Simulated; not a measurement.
## Zr2SbSN (built on the sites of a database entry of Zr2SN2): relaxing the cell for a phonon run

Wanted: the relaxed cell of Zr2SbSN (built on the sites of a database entry of Zr2SN2).

Method: DFT PBEsol, scalar-relativistic, plane waves, PseudoDojo norm-conserving pseudopotentials.

The structure was built from a prototype and need not be the compound's stable phase.

## Step 1: The structure

The structure is trigonal, space group P3m1 (No. 156). The conventional cell has a = 3.772 Å, b = 3.772 Å, c = 6.709 Å, α = 90.00°, β = 90.00°, γ = 120.00°. Nearest to Zr lie 3 N at 2.26 Å and 1 Sb at 2.34 Å and 3 S at 2.87 Å. Nearest to Zr lie 3 Sb at 2.26 Å and 1 N at 2.34 Å and 3 S at 2.87 Å. Nearest to S lie 6 Zr at 2.87 Å. Nearest to Sb lie 4 Zr at 2.26 to 2.34 Å. Nearest to N lie 4 Zr at 2.26 to 2.34 Å. Farther neighbours and most contacts between anions are not listed.

As a file:

```
Zr S Sb N
1.0
     3.77180    0.00000    0.00000
    -1.88590    3.26648    0.00000
     0.00000    0.00000    6.70868
Zr S Sb N
2 1 1 1
Direct
  0.66667 0.33333 0.27930
  0.33333 0.66667 0.72070
  0.00000 0.00000 0.00000
  0.66667 0.33333 0.62870
  0.33333 0.66667 0.37130
```

## Step 2: A coarse first look

A quick single point on a coarse mesh tells whether the cell has a gap and how far it is from rest, which sets the k mesh and smearing that follow.

input.yaml reads:

```yaml
crystal:
  lattice:
    - [3.7718, 0.0, 0.0]
    - [-1.8859, 3.26648, 0.0]
    - [0.0, 0.0, 6.70868]
  atoms:
    - { symbol: Zr, position: [0.6666666667, 0.3333333333, 0.2793] }
    - { symbol: Zr, position: [0.3333333333, 0.6666666667, 0.7207] }
    - { symbol: S, position: [0.0, 0.0, 0.0] }
    - { symbol: Sb, position: [0.6666666667, 0.3333333333, 0.6287] }
    - { symbol: "N", position: [0.3333333333, 0.6666666667, 0.3713] }
kpoints:
  mp_grid: { grid: [6, 6, 4] }
hamiltonian:
  xc: pbesol
  pseudopotentials: { kind: nc, accuracy: standard }
scf:
  occupations: { method: gaussian, width: 0.1 }
output:
  forces: true
  stress: true
  eigenvalues: true
```

Run with:

```
> dft run input.yaml --threads 4 --pin off --max-ram 14336MiB --backend cpu --events-out ev --progress --plain --runs-dir out
```

Numbers of over 12 decimals in the logs are rounded to 6 here.

Log:

```text
Engine: dft, aarch64-unknown-linux-gnu
Pseudopotentials: kind: nc
Pseudopotential: Zr, nc, valence charge 12, recommended cutoff 897.975746 eV (normal), Zr.nc.paw (PseudoDojo's, or run here from an input of PseudoDojo's; its table is named by hamiltonian.pseudopotentials.accuracy)
[...]
k-point 0: bands = [... 21 lower, 10.6709, 13.1066, 13.1066, 15.1715, 15.1715, 15.2391, 16.1927, 16.7543, ... 1 higher]
  k-point 1: bands = [... 21 lower, 11.4892, 13.1544, 13.1544, 14.5959, 15.3379, 15.3379, 16.2305, 16.2463, ... 1 higher]
  k-point 2: bands = [... 21 lower, 12.3115, 13.2370, 13.2370, 13.8724, 15.6031, 15.6031, 15.6974, 15.6974, ... 1 higher]
  k-point 23: bands = [... 21 lower, 12.0922, 13.0619, 13.1735, 13.4422, 15.3454, 16.1318, 16.2231, 16.3997, ... 1 higher]
[key lines of the parts left out:]
SCF converged after 10 iterations
Free energy (F): -5800.961940 eV
Fermi energy:    15.121428 eV
P = ⅓ Tr σ = 46.6678 GPa (466.678 kbar)
```

Elapsed: 6 s, on 4 threads of Arm Neoverse V1, shared host; peak memory 0.6 GiB; 23 s of CPU time.

Numbers from this step:

* pressure: 46.67 GPa
* volume per atom: 16.53 Å³
* gap on the k-mesh: 0 eV

The coarse mesh shows no gap and a pressure of 46.7 GPa.

## Step 3: Coarse relaxation

A rough relaxation comes first, because large forces or stress need no tight tolerances yet.

Changes to input.yaml since step 2:

```diff
@@ -22 +22,6 @@
   eigenvalues: true
+relax:
+  adjacent_minimum: "off"
+  f_tol: 0.05
+  max_steps: 80
+  cell: { stress_tol: 0.5 }
```

Log:

```text
[...]
Crystal: 5 atoms, lattice volume = 82.654 Å³
Basis set: ecut = 1142.878222 eV, 7249 PW (Γ), exchange–correlation on 90×90×150 points (8 copies of the dense FFT grid, shifted against one another)
Bands: 30, of which v1, the nominal top of the filled ones, is band 25 counted from 1 (24 counted from 0)
Symmetry: 6 space group operations
[...]
cell:  # Å, volume = 93.3975 Å³
    - [3.460599, 0, 1.256416078573058e-16]
    - [-1.730299, 2.996966, -6.28208039286529e-17]
    - [2.2347119343741973e-16, 0, 9.005379]
  atoms:
    - { symbol: Zr, position: [0.666667, 0.333333, 0.249370] }
    - { symbol: Zr, position: [0.333333, 0.666667, 0.838518] }
    - { symbol: S, position: [4.609001446306499e-18, 0, 0.020213] }
    - { symbol: Sb, position: [0.666667, 0.333333, 0.592802] }
    - { symbol: N, position: [0.333333, 0.666667, 0.299097] }
[key lines of the parts left out:]
SCF converged after 6 iterations
Free energy (F): -5810.358758 eV
Fermi energy:    13.049806 eV
P = ⅓ Tr σ = 0.0037 GPa (0.037 kbar)
```

The job ended after 1.9 min (4 threads; peak memory 0.72 GiB).

The steps of the relaxation:

| step | energy less that of the first step (eV) | largest force component (eV/Å) | pressure (GPa) | volume (Å³) |
| --- | --- | --- | --- | --- |
| 1 | 0.0000 | 6.9805 | 46.67 | 82.65 |
| 2 | -3.6285 | 4.1190 | 12.45 | 93.14 |
| 3 | -4.9084 | 2.9721 | 0.55 | 96.88 |
| 4 | -5.8931 | 2.8159 | -4.32 | 96.89 |
| 5 | -6.9053 | 2.8114 | -6.66 | 95.49 |
| 6 | -7.8862 | 2.1714 | -2.83 | 92.28 |
| 7 | -8.5458 | 1.0965 | 3.73 | 90.61 |
| 8 | -8.8353 | 0.5418 | 0.93 | 92.23 |
| 9 | -8.9625 | 0.3900 | -1.44 | 91.60 |
| 10 | -8.9780 | 0.2359 | -0.55 | 90.77 |
| 11 | -8.9810 | 0.0237 | 0.19 | 90.43 |
| 12* | -9.2015 | 0.0274 | 3.48 | 90.43 |
| 13 | -9.3232 | 0.5200 | -1.32 | 93.77 |
| 14 | -9.3732 | 0.5139 | -0.14 | 93.07 |
| 15 | -9.3933 | 0.1591 | 0.12 | 93.41 |
| 16 | -9.3950 | 0.0227 | -0.04 | 93.40 |
| 17* | -9.3968 | 0.0227 | 0.00 | 93.40 |

Relaxation steps marked * repeat the geometry before them on a plane-wave basis chosen anew for their cell, so energy and pressure can jump there.

Forces are held to the 6 operations that the run works with; a distortion that breaks them can't arise in this run.

| cell as run | before | after | change |
| --- | --- | --- | --- |
| a (Å) | 3.772 | 3.461 | -8.3 % |
| b (Å) | 3.772 | 3.461 | -8.3 % |
| c (Å) | 6.709 | 9.005 | +34.2 % |
| volume (Å³/atom) | 16.53 | 18.68 | +13.0 % |

The atoms that moved most (Å, as changes of fractional coordinates times the final cell):

| atom | dx | dy | dz | length |
| --- | --- | --- | --- | --- |
| Zr2 | 0.000 | 0.000 | 1.061 | 1.061 |
| N5 | 0.000 | 0.000 | -0.650 | 0.650 |
| Sb4 | 0.000 | 0.000 | -0.323 | 0.323 |
| Zr1 | 0.000 | 0.000 | -0.270 | 0.270 |
| S3 | 0.000 | 0.000 | 0.182 | 0.182 |

The relaxed structure:

```
Zr S Sb N
1.0
     3.46060    0.00000    0.00000
    -1.73030    2.99697    0.00000
     0.00000    0.00000    9.00538
Zr S Sb N
2 1 1 1
Cartesian
  1.7303 0.9990 2.2457
  0.0000 1.9980 7.5512
  0.0000 0.0000 0.1820
  1.7303 0.9990 5.3384
  0.0000 1.9980 2.6935
```

This step gave:

```
pressure        : 0.003704 GPa
volume per atom : 18.68 Å³
```

In this step the volume went from 16.53 to 18.68 Å³/atom.

## Step 4: Bringing the structure to rest

The cell and atoms are relaxed, since residual forces and stress would shift the frequencies.

input.yaml reads:

```yaml
crystal:
  lattice:
    - [3.4605987078, 0.0, 0.0]
    - [-1.7302993539, 2.9969663933, 0.0]
    - [0.0, 0.0, 9.0053794621]
  atoms:
    - { symbol: Zr, position: [0.6666666667, 0.3333333333, 0.2493697953] }
    - { symbol: Zr, position: [0.3333333333, 0.6666666667, 0.8385181808] }
    - { symbol: S, position: [0.0, 0.0, 0.0202133913] }
    - { symbol: Sb, position: [0.6666666667, 0.3333333333, 0.5928017375] }
    - { symbol: "N", position: [0.3333333333, 0.6666666667, 0.2990968951] }
kpoints:
  mp_grid: { grid: [12, 12, 4] }
hamiltonian:
  xc: pbesol
  pseudopotentials: { kind: nc, accuracy: standard }
scf:
  occupations: { method: gaussian, width: 0.1 }
output:
  forces: true
  stress: true
  eigenvalues: true
  write_density: true
  write_potential: true
  elf: true
  volumetric_format: npy
relax:
  adjacent_minimum: "off"
  f_tol: 0.005
  max_steps: 80
  cell: { stress_tol: 0.05 }
```

Log:

```text
[...]
Crystal: 5 atoms, lattice volume = 93.397 Å³
Basis set: ecut = 1142.878222 eV, 8329 PW (Γ), exchange–correlation on 80×80×200 points (8 copies of the dense FFT grid, shifted against one another)
Bands: 30, of which v1, the nominal top of the filled ones, is band 25 counted from 1 (24 counted from 0)
Symmetry: 6 space group operations
[...]
k-points: 69 of 576 (time reversal used)
[...]
SCF iter   1: F=—  HF=-5815.234593 eV  |F-HF|=—  |Δ(HF+E_count)|=         —  Δρ=8.63e-2  dr2=4.48e1  ethr=3.10e-3  ⟨swp⟩=6.4  Hψ=9139  notcnv=0
[...]
SCF iter  11: F=-5810.364653 eV  HF=-5810.364653 eV  |F-HF|=6.39e-8  |Δ(HF+E_count)|=   1.41e-7  Δρ=4.63e-6  dr2=8.43e-8  ethr=2.00e-10  ⟨swp⟩=14.2  Hψ=22249  notcnv=0
SCF 1 converged in 11 iterations: F = -5810.364653 eV  dr2 = 8.43e-8
relax step   1: F+E_penalty+E_count = -5810.36465277 eV  Δ(F+E_penalty+E_count) = +0.000e0 eV  max|allowed force component| = 7.388e-2 eV/Å  Δτ_max = 0.0000 Å  P = -0.096 GPa  Ω = 93.397 Å³  (11 SCF iters, dr2 threshold 1.00e-7 eV, accepted)
Crystal: 5 atoms, lattice volume = 93.502 Å³
Basis set: ecut = 1142.878222 eV, 8305 PW (Γ), exchange–correlation on 80×80×200 points (8 copies of the dense FFT grid, shifted against one another)
[...]
SCF iter   7: F=-5810.365566 eV  HF=-5810.365566 eV  |F-HF|=5.45e-8  |Δ(HF+E_count)|=   1.26e-7  Δρ=6.80e-6  dr2=1.02e-7  ethr=7.11e-10  ⟨swp⟩=13.3  Hψ=18734  notcnv=0
SCF 2 converged in 7 iterations: F = -5810.365566 eV  dr2 = 1.02e-7
relax step   2: F+E_penalty+E_count = -5810.36556589 eV  Δ(F+E_penalty+E_count) = -9.131e-4 eV  max|allowed force component| = 1.106e-1 eV/Å  Δτ_max = 0.0164 Å  P = -0.155 GPa  Ω = 93.502 Å³  energy of the carried Pulay correction = -7.373e-6 eV  (7 SCF iters, dr2 threshold 3.55e-7 eV, accepted)
Crystal: 5 atoms, lattice volume = 93.257 Å³
Basis set: ecut = 1142.878222 eV, 8245 PW (Γ), exchange–correlation on 80×80×200 points (8 copies of the dense FFT grid, shifted against one another)
[...]
SCF iter   6: F=-5810.365926 eV  HF=-5810.365926 eV  |F-HF|=1.16e-7  |Δ(HF+E_count)|=   2.46e-7  Δρ=8.66e-6  dr2=1.64e-7  ethr=1.00e-9  ⟨swp⟩=13.3  Hψ=18986  notcnv=0
SCF 3 converged in 6 iterations: F = -5810.365926 eV  dr2 = 1.64e-7
relax step   3: F+E_penalty+E_count = -5810.36592553 eV  Δ(F+E_penalty+E_count) = -3.596e-4 eV  max|allowed force component| = 4.727e-2 eV/Å  Δτ_max = 0.0121 Å  P = +0.101 GPa  Ω = 93.257 Å³  energy of the carried Pulay correction = +9.866e-6 eV  (6 SCF iters, dr2 threshold 5.00e-7 eV, accepted)
[...]
relax step   4: F+E_penalty+E_count = -5810.36624579 eV  Δ(F+E_penalty+E_count) = -3.203e-4 eV  max|allowed force component| = 6.739e-3 eV/Å  Δτ_max = 0.0067 Å  P = +0.015 GPa  Ω = 93.369 Å³  energy of the carried Pulay correction = +1.981e-6 eV  (6 SCF iters, dr2 threshold 1.40e-7 eV, accepted)
[...]
relax step   5: F+E_penalty+E_count = -5810.36624969 eV  Δ(F+E_penalty+E_count) = -3.909e-6 eV  max|allowed force component| = 2.409e-3 eV/Å  Δτ_max = 0.0003 Å  P = +0.002 GPa  Ω = 93.383 Å³  energy of the carried Pulay correction = +9.921e-7 eV  (6 SCF iters, dr2 threshold 2.84e-9 eV, accepted)
[...]
SCF iter   1: F=—  HF=-5810.366321 eV  |F-HF|=—  |Δ(HF+E_count)|=         —  Δρ=6.44e-6  dr2=1.25e-8  ethr=7.06e-7  ⟨swp⟩=4.1  Hψ=15949  notcnv=0
eigensolver tolerance schedule: the retry pair's looser diagonalisation over-reported the residual by 28236.05 of it (diagonalisation noise at an unbounded share of the residual, at the tolerance the schedule requests for it); recorded, not acted on — ethr = c·dr2/N_el stays at c = 1.0e-1
[...]
SCF iter   2: F=—  HF=-5810.366253 eV  |F-HF|=—  |Δ(HF+E_count)|=   6.80e-5  Δρ=3.66e-6  dr2=5.53e-9  ethr=2.50e-11  ⟨swp⟩=4.1  Hψ=6969  notcnv=0
[...]
SCF iter   6: F=-5810.366253 eV  HF=-5810.366253 eV  |F-HF|=1.82e-11  |Δ(HF+E_count)|=  1.09e-11  Δρ=5.64e-8  dr2=1.84e-11  ethr=1.00e-12  ⟨swp⟩=7.0  Hψ=10483  notcnv=0
SCF 6 converged in 6 iterations: F = -5810.366253 eV  dr2 = 1.84e-11
relax step   6: F+E_penalty+E_count = -5810.36625322 eV  Δ(F+E_penalty+E_count) = -3.530e-6 eV  max|allowed force component| = 2.398e-3 eV/Å  Δτ_max = 0.0000 Å  P = +0.002 GPa  Ω = 93.383 Å³  stress off target by 1.34e-2 GPa  SCF on the basis re-selected at this cell (its energy is not comparable with the rows above)  (6 SCF iters)
[...]
SCF converged after 6 iterations
Free energy (F): -5810.366253 eV
[...]
Internal energy: -5810.354350 eV  (E = F + TS)
E sigma→0 (E₀):  -5810.360302 eV
Entropy (-TS):   -0.011903 eV (-2.381 meV/atom)
Fermi energy:    13.080903 eV
[...]
--- Forces (eV/Å), atoms counted from 1 ---
  atom   1  Zr     0.00000000     0.00000000     0.00239732
  atom   2  Zr     0.00000000     0.00000000    -0.00237927
  atom   3  S      0.00000000     0.00000000     0.00108908
  atom   4  Sb     0.00000000    -0.00000000     0.00056542
  atom   5  N      0.00000000     0.00000000    -0.00167360
  max |Σ_I F_I| component: 1.06e-6 eV/Å
--- Stress (GPa, compression-positive) ---
       -0.003429       0.000000       0.000000
        0.000000      -0.003429       0.000000
        0.000000       0.000000       0.013416
  P = ⅓ Tr σ = 0.0022 GPa (0.022 kbar)
--- Band table (eV; the first three rows and the last of 69) ---
  k-point 0: bands = [... 21 lower, 10.0764, 12.0247, 12.4797, 13.8192, 13.8192, 14.1761, 14.1761, 14.9517, ... 1 higher]
  k-point 1: bands = [... 21 lower, 10.0776, 11.3509, 12.9584, 13.8173, 13.8173, 14.2648, 14.2648, 15.0906, ... 1 higher]
  k-point 2: bands = [... 21 lower, 10.0788, 10.8685, 13.1770, 13.8164, 13.8164, 14.3882, 14.3882, 15.0508, ... 1 higher]
  k-point 68: bands = [... 21 lower, 9.6419, 10.0102, 10.2746, 10.7982, 13.1801, 13.6804, 14.4367, 15.5543, ... 1 higher]
--- Relaxed structure (5 steps of the walk, 5 accepted, 1 SCFs on fresh bases) ---
[...]
cell:  # Å, volume = 93.3834 Å³
    - [3.451594, -6.664882211386226e-19, 0]
    - [-1.725797, 2.989168, 0]
    - [0, 0, 9.051060]
  atoms:
    - { symbol: Zr, position: [0.666667, 0.333333, 0.248181] }
    - { symbol: Zr, position: [0.333333, 0.666667, 0.839552] }
    - { symbol: S, position: [0, 0, 0.020880] }
    - { symbol: Sb, position: [0.666667, 0.333333, 0.592835] }
    - { symbol: N, position: [0.333333, 0.666667, 0.298552] }
```

Run time: 2.3 min. Hardware: 4 threads; peak memory 0.99 GiB; 8.9 min of CPU time.

The steps of the relaxation:

| step | energy less that of the first step (eV) | largest force component (eV/Å) | pressure (GPa) | volume (Å³) |
| --- | --- | --- | --- | --- |
| 1 | 0.0000 | 0.0739 | -0.10 | 93.40 |
| 2 | -0.0009 | 0.1106 | -0.15 | 93.50 |
| 3 | -0.0013 | 0.0473 | 0.10 | 93.26 |
| 4 | -0.0016 | 0.0067 | 0.01 | 93.37 |
| 5 | -0.0016 | 0.0024 | 0.00 | 93.38 |
| 6* | -0.0016 | 0.0024 | 0.00 | 93.38 |

Relaxation steps marked * repeat the geometry before them on a plane-wave basis chosen anew for their cell, so energy and pressure can jump there.

Forces are held to the 6 operations that the run works with; a distortion that breaks them can't arise in this run.

| conventional cell, symmetrised | before | after | change |
| --- | --- | --- | --- |
| a (Å) | 3.461 | 3.452 | -0.3 % |
| b (Å) | 3.461 | 3.452 | -0.3 % |
| c (Å) | 9.005 | 9.051 | +0.5 % |
| volume (Å³/atom) | 18.68 | 18.68 | -0.0 % |

The atoms that moved most (Å, as changes of fractional coordinates times the final cell):

| atom | dx | dy | dz | length |
| --- | --- | --- | --- | --- |
| Zr1 | 0.000 | 0.000 | -0.011 | 0.011 |
| Zr2 | 0.000 | 0.000 | 0.009 | 0.009 |
| S3 | 0.000 | 0.000 | 0.006 | 0.006 |

Final coordinates:

```xyz
5
Lattice="3.4516 0.0000 0.0000 -1.7258 2.9892 0.0000 0.0000 0.0000 9.0511" Properties=species:S:1:pos:R:3 pbc="T T T"
Zr    1.7258    0.9964    2.2463
Zr    0.0000    1.9928    7.5988
S     0.0000    0.0000    0.1890
Sb    1.7258    0.9964    5.3658
N     0.0000    1.9928    2.7022
```

This step gave:

| Property | Result |
| --- | --- |
| pressure | 0.002186 GPa |

Valence density in the ac plane at fractional y = 0.333, with atoms of Zr and Sb within 0.2 Å of it. It is the smooth field of the valence electrons, not physical close to the nuclei.

Ten steps, logarithmic in the rise over the least value, from '0' (0.1 e/Å³) to '9' (8.0 e/Å³), each cell a mean:
```
33333211000012
23332211000011
23333211100112
33443211111112
23332221111112
22222222222222
21111223333332
21112235676543
22112358999864
22112359968974
21112358999964
10001235666543
00000123333321
00000011222211
11111111222211
22222224565432
33333357888764
33333468756875
22222358877874
11111246777653
11111123344321
22222211111111
33333211000012
33443221000012
```
Columns run along a (3.5 Å), rows up along c (9.1 Å). Atoms in or near the plane, at fractional coordinates: Zr at (0.67, 0.25), Sb at (0.67, 0.59).

(Continued in part 2 of 2.)

[Logs are printed without paths, hosts, clocks, repeated set-up lines and the standing remarks that a program may print on its own settings, such as how far it seeks lower states.]

[Hosts, paths, dates, database ids (printed as entryN), source tags and the programs' standing remarks are cut or masked in the printed files.]
